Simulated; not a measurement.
## Hf2NF2 MXene monolayer: dipole of the cell against applied field, fitted and tested on a withheld row

System: Hf2NF2 MXene monolayer, 2 F, 2 Hf and 1 N in the cell. Cell as run: a = 3.184, b = 3.184, c = 23.182 Å, angles 90.0, 90.0, 120.0°, 5 atoms. From the study “Hf2NF2 MXene monolayer in a perpendicular field”.

Method: plane-wave DFT, PBE-D3(BJ), built-in PAW; response to a field along the normal, atoms held. The program's warnings: xc potential rough in thin density. There is no gap over 0.03 eV, with or without the field. The first relaxation ran with spin and lost its moment, and the later runs have none; other magnetic states were not tried. Spin-orbit coupling is left out, which matters for the bands of elements this heavy.

The table, with one value held back:

```
applied field (V/Å)  dipole of the cell (e·Å)
              -0.05                  -0.01338
                  0                   0.00000
               0.05                   0.01338
                0.1                   0.02677
                0.2                         ?
                0.3                   0.08044
```

Choose a law, fit it, and give the withheld dipole of the cell (applied field = 0.2 V/Å).

**Law.** In a weak field the induced dipole is proportional to the field, so the points should lie on a straight line whose intercept is the permanent dipole. In symbols, p = c0 + c1 F, with dipole of the cell in e·Å.

**Fit.** Least squares on 5 rows: the means are 0.08 for F and 0.021442 for the value; the sums about the means are Sxx = 0.073 and Sxy = 0.0195702. So c1 = Sxy/Sxx = 0.268085 and c0 = 0.021442 − c1 × 0.08 = -4.7945e-6.

```
applied field (V/Å)  computed        fit  computed − fit
              -0.05  -0.01338  -0.013409        0.000029
                  0   0.00000  -0.000005        0.000005
               0.05   0.01338   0.013399       -0.000019
                0.1   0.02677   0.026804       -0.000034
                0.3   0.08044   0.080421        0.000019
```

The slope, 0.268 e Å²/V, is the response of the cell; times 14.40 eV Å it is a polarisability volume α of 3.86 Å³. Over the cell's area of 8.781 Å², 4πα/A = 5.52 Å, which in a slab model is d (1 − 1/ε).

**Prediction.** At applied field = 0.2 V/Å the law predicts 0.053612 e·Å. The computed value is 0.05357 e·Å, 0.000042 below the prediction (0.1 % of it). The row lies between fitted rows, so this is an interpolation. The miss is 1.8 times the rms residual of the fit, 0.000023.

Measured cost of this study's runs, whether or not they are used above (PBE-D3(BJ), Hf2NF2, 5 atoms, k-mesh 18×18×1, cutoff 420 eV), all on 4 threads of Intel Xeon Platinum 8488C (Sapphire Rapids), shared host:

| run | runs | wall time |
| --- | --- | --- |
| SCF, bands and DOS | 2 | 17 to 27 s each |
| SCF and bands | 4 | 10 to 18 s each |

[Logs are printed without paths, hosts, clocks, repeated set-up lines and the standing remarks that a program may print on its own settings, such as how far it seeks lower states.]

[Hosts, paths, dates, database ids (printed as entryN), source tags and the programs' standing remarks are cut or masked in the printed files.]

[Maps of the electrostatic potential energy from the program leave out the sawtooth potential of an applied field or a dipole correction, so their vacuum need not be flat; planar profiles and work functions include it.]
